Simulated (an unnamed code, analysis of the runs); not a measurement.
# A single-molecule junction: 2,6-anthraquinone with thiolate ends, between Au (111) faces with adatoms

Wanted: the relaxed junction, T(E), conductance and thermopower.

Calculated with the unnamed code; DFT PBE, plane waves, PAW; relaxation of a junction, electrodes held but for their tips, in the first sound run; inputs show where later runs differ.

**1. The starting structure**

The cell holds 71 atoms: 47 Au, 2 S, 14 C, 2 O and 6 H. Cell: a = 8.825 Å, b = 8.825 Å, c = 27.226 Å, α = 90.0°, β = 90.0°, γ = 60.0°. Electrodes: Au (111) 3x3 face with an adatom; the apex atoms were set 13.152 Å apart; the free molecule is O=C1c2ccc(S)cc2C(=O)c2ccc(S)cc21. Regions: lower lead, 28 atoms (28 Au); bridge, 24 atoms (2 S, 14 C, 2 O and 6 H); upper lead, 19 atoms (19 Au). The structure is stacked along c, and the current runs across the ab planes.

**2. Relaxing the junction**

The bridge and the electrodes' tips relax, while 45 atoms stay at the lead's spacing, so that the ends still repeat as a lead.

input.yaml

```yaml
crystal:
  lattice:
    - [8.8246926292, 0.0, 0.0]
    - [4.4123463146, 7.6424079975, 0.0]
    - [0.0, 0.0, 27.2262976495]
  atoms:
    - { symbol: Au, position: [0.833333333, 0.833333333, 0.0] }
    - { symbol: Au, position: [0.833333333, 0.166666667, 0.0] }
    - { symbol: Au, position: [0.833333333, 0.5, 0.0] }
    - { symbol: Au, position: [0.166666667, 0.833333333, 0.0] }
    - { symbol: Au, position: [0.166666667, 0.166666667, 0.0] }
    - { symbol: Au, position: [0.166666667, 0.5, 0.0] }
    - { symbol: Au, position: [0.5, 0.833333333, 0.0] }
    - { symbol: Au, position: [0.5, 0.166666667, 0.0] }
    - { symbol: Au, position: [0.5, 0.5, 0.0] }
    - { symbol: Au, position: [0.944444444, 0.944444444, 0.088215341] }
    - { symbol: Au, position: [0.944444444, 0.277777778, 0.088215341] }
    - { symbol: Au, position: [0.944444444, 0.611111111, 0.088215341] }
    - { symbol: Au, position: [0.277777778, 0.944444444, 0.088215341] }
    - { symbol: Au, position: [0.277777778, 0.277777778, 0.088215341] }
    - { symbol: Au, position: [0.277777778, 0.611111111, 0.088215341] }
    - { symbol: Au, position: [0.611111111, 0.944444444, 0.088215341] }
    - { symbol: Au, position: [0.611111111, 0.277777778, 0.088215341] }
    - { symbol: Au, position: [0.611111111, 0.611111111, 0.088215341] }
    - { symbol: Au, position: [0.055555556, 0.055555556, 0.176430681] }
    - { symbol: Au, position: [0.055555556, 0.388888889, 0.176430681] }
    - { symbol: Au, position: [0.055555556, 0.722222222, 0.176430681] }
    - { symbol: Au, position: [0.388888889, 0.055555556, 0.176430681] }
    - { symbol: Au, position: [0.388888889, 0.388888889, 0.176430681] }
    - { symbol: Au, position: [0.388888889, 0.722222222, 0.176430681] }
    - { symbol: Au, position: [0.722222222, 0.055555556, 0.176430681] }
    - { symbol: Au, position: [0.722222222, 0.388888889, 0.176430681] }
    - { symbol: Au, position: [0.722222222, 0.722222222, 0.176430681] }
    - { symbol: Au, position: [0.5, 0.5, 0.258470948] }
    - { symbol: S, position: [0.400132991, 0.359968938, 0.310619811] }
    - { symbol: C, position: [0.477511956, 0.402281246, 0.366339921] }
    - { symbol: C, position: [0.636447192, 0.401117011, 0.367665697] }
    - { symbol: C, position: [0.696988528, 0.433101531, 0.411705062] }
    - { symbol: C, position: [0.598739164, 0.465956079, 0.454775989] }
    - { symbol: C, position: [0.663824591, 0.499457245, 0.501142336] }
    - { symbol: O, position: [0.80293819, 0.498813138, 0.502005222] }
    - { symbol: C, position: [0.55930738, 0.53359469, 0.546368881] }
    - { symbol: C, position: [0.619928909, 0.565717092, 0.59056112] }
    - { symbol: C, position: [0.522451731, 0.597751648, 0.633661176] }
    - { symbol: C, position: [0.36351716, 0.598914593, 0.632335477] }
    - { symbol: C, position: [0.302977074, 0.566927435, 0.588296283] }
    - { symbol: C, position: [0.40122712, 0.534071316, 0.545225444] }
    - { symbol: C, position: [0.336142548, 0.500568415, 0.498859203] }
    - { symbol: O, position: [0.197030512, 0.501209409, 0.497996524] }
    - { symbol: C, position: [0.440658567, 0.466433425, 0.453632502] }
    - { symbol: C, position: [0.380035653, 0.434313929, 0.409440101] }
    - { symbol: S, position: [0.599828457, 0.640067862, 0.68938108] }
    - { symbol: H, position: [0.715233291, 0.374674058, 0.334642112] }
    - { symbol: H, position: [0.821021543, 0.431832802, 0.412258751] }
    - { symbol: H, position: [0.743421529, 0.565603259, 0.591197596] }
    - { symbol: H, position: [0.28473067, 0.625358615, 0.665359019] }
    - { symbol: H, position: [0.178944338, 0.568195496, 0.587742678] }
    - { symbol: H, position: [0.256542562, 0.434428749, 0.408803554] }
    - { symbol: Au, position: [0.5, 0.5, 0.741529052] }
    - { symbol: Au, position: [0.277777778, 0.277777778, 0.823569319] }
    - { symbol: Au, position: [0.277777778, 0.611111111, 0.823569319] }
    - { symbol: Au, position: [0.277777778, 0.944444444, 0.823569319] }
    - { symbol: Au, position: [0.611111111, 0.277777778, 0.823569319] }
    - { symbol: Au, position: [0.611111111, 0.611111111, 0.823569319] }
    - { symbol: Au, position: [0.611111111, 0.944444444, 0.823569319] }
    - { symbol: Au, position: [0.944444444, 0.277777778, 0.823569319] }
    - { symbol: Au, position: [0.944444444, 0.611111111, 0.823569319] }
    - { symbol: Au, position: [0.944444444, 0.944444444, 0.823569319] }
    - { symbol: Au, position: [0.388888889, 0.388888889, 0.911784659] }
    - { symbol: Au, position: [0.388888889, 0.722222222, 0.911784659] }
    - { symbol: Au, position: [0.388888889, 0.055555556, 0.911784659] }
    - { symbol: Au, position: [0.722222222, 0.388888889, 0.911784659] }
    - { symbol: Au, position: [0.722222222, 0.722222222, 0.911784659] }
    - { symbol: Au, position: [0.722222222, 0.055555556, 0.911784659] }
    - { symbol: Au, position: [0.055555556, 0.388888889, 0.911784659] }
    - { symbol: Au, position: [0.055555556, 0.722222222, 0.911784659] }
    - { symbol: Au, position: [0.055555556, 0.055555556, 0.911784659] }
kpoints:
  mp_grid: { grid: [2, 2, 1] }
scf:
  occupations: { method: fermi_dirac, width: 0.1 }
hamiltonian:
  xc: pbe
relax:
  constraints:
    - { sites: [0, 1, 2, 3, 4, 5, 6, 7, 8, 9, 10, 11, 12, 13, 14, 15, 16, 17, 18, 19, 20, 21, 22, 23, 24, 25, 26, 53, 54, 55, 56, 57, 58, 59, 60, 61, 62, 63, 64, 65, 66, 67, 68, 69, 70] }
  f_tol: 0.05
  max_steps: 35
```

Launch:

```
> dft run input.yaml --threads 8 --pin off --max-ram 16384MiB --backend cpu --events-out ev --progress --plain --runs-dir out
```

Planned after this: transmission between the leads; landauer integrals; the molecule alone.

Before running: what should come out for the conductance, PBE?

The junction conducts 0.00694 G₀ at 300 K; the nearest peak of T(E) above 0.3 on either side, where the window holds one (others may lie past its ends), lies 0.46 eV below the Fermi level. The thermopower is positive: weighted over the thermal window, the transmission is larger below the Fermi level than above it, as where filled levels of the molecule and its contacts carry the current. Semilocal functionals put a molecule's frontier levels too near the Fermi level, so conductances off resonance usually come out too high.

```
HOMO-LUMO gap of the free, neutral molecule : 2.09 eV
conductance, PBE                            : 0.00694 G₀ (one error term of 135 %, so a rough value at best)
thermopower, PBE                            : 59.7 μV/K (rough, as the conductance is)
```

The mesh of 4 × 4 points across the current is coarse: where the lead's channel count steps, T(E) can show bumps that belong to the mesh. Transport is coherent and elastic here: the atoms are frozen, so scattering by vibrations plays no part. The free region is short: held atoms still bear up to 0.5 eV/Å after a relaxation. Spin-orbit coupling is left out, which matters for the bands of heavy atoms. In 1 run the program finds the step of the lead's Hamiltonian too large, so longer leads may change the transmission. One term of the program's error estimate for a conductance, of a junction or of the perfect wire, reaches 135 % in this session. A cell with an odd number of electrons ran without spin; a level of the scatterer near the Fermi level could split if spin were allowed.

Measured cost of this study's runs, whether or not they are used above (unnamed code, PBE, cutoff 420 eV), all on 8 threads of Arm Neoverse N1, shared host:

| run | formula | atoms | k-mesh | wall time |
| --- | --- | --- | --- | --- |
| relaxation of atoms | H4C7SO | 26 | 1×1×1 | 46 s |
| relaxation of atoms | H6Au47C14S2O2 | 71 | 2×2×1 | 28 min |
| SCF, transmission and DOS | H6Au47C14S2O2 | 71 | 4×4×1 | 3.1 h |

[Logs are printed without paths, hosts, clocks, repeated set-up lines and the standing remarks that a program may print on its own settings, such as how far it seeks lower states.]

[Hosts, paths, dates, database ids (printed as entryN), source tags and the programs' standing remarks are cut or masked in the printed files.]
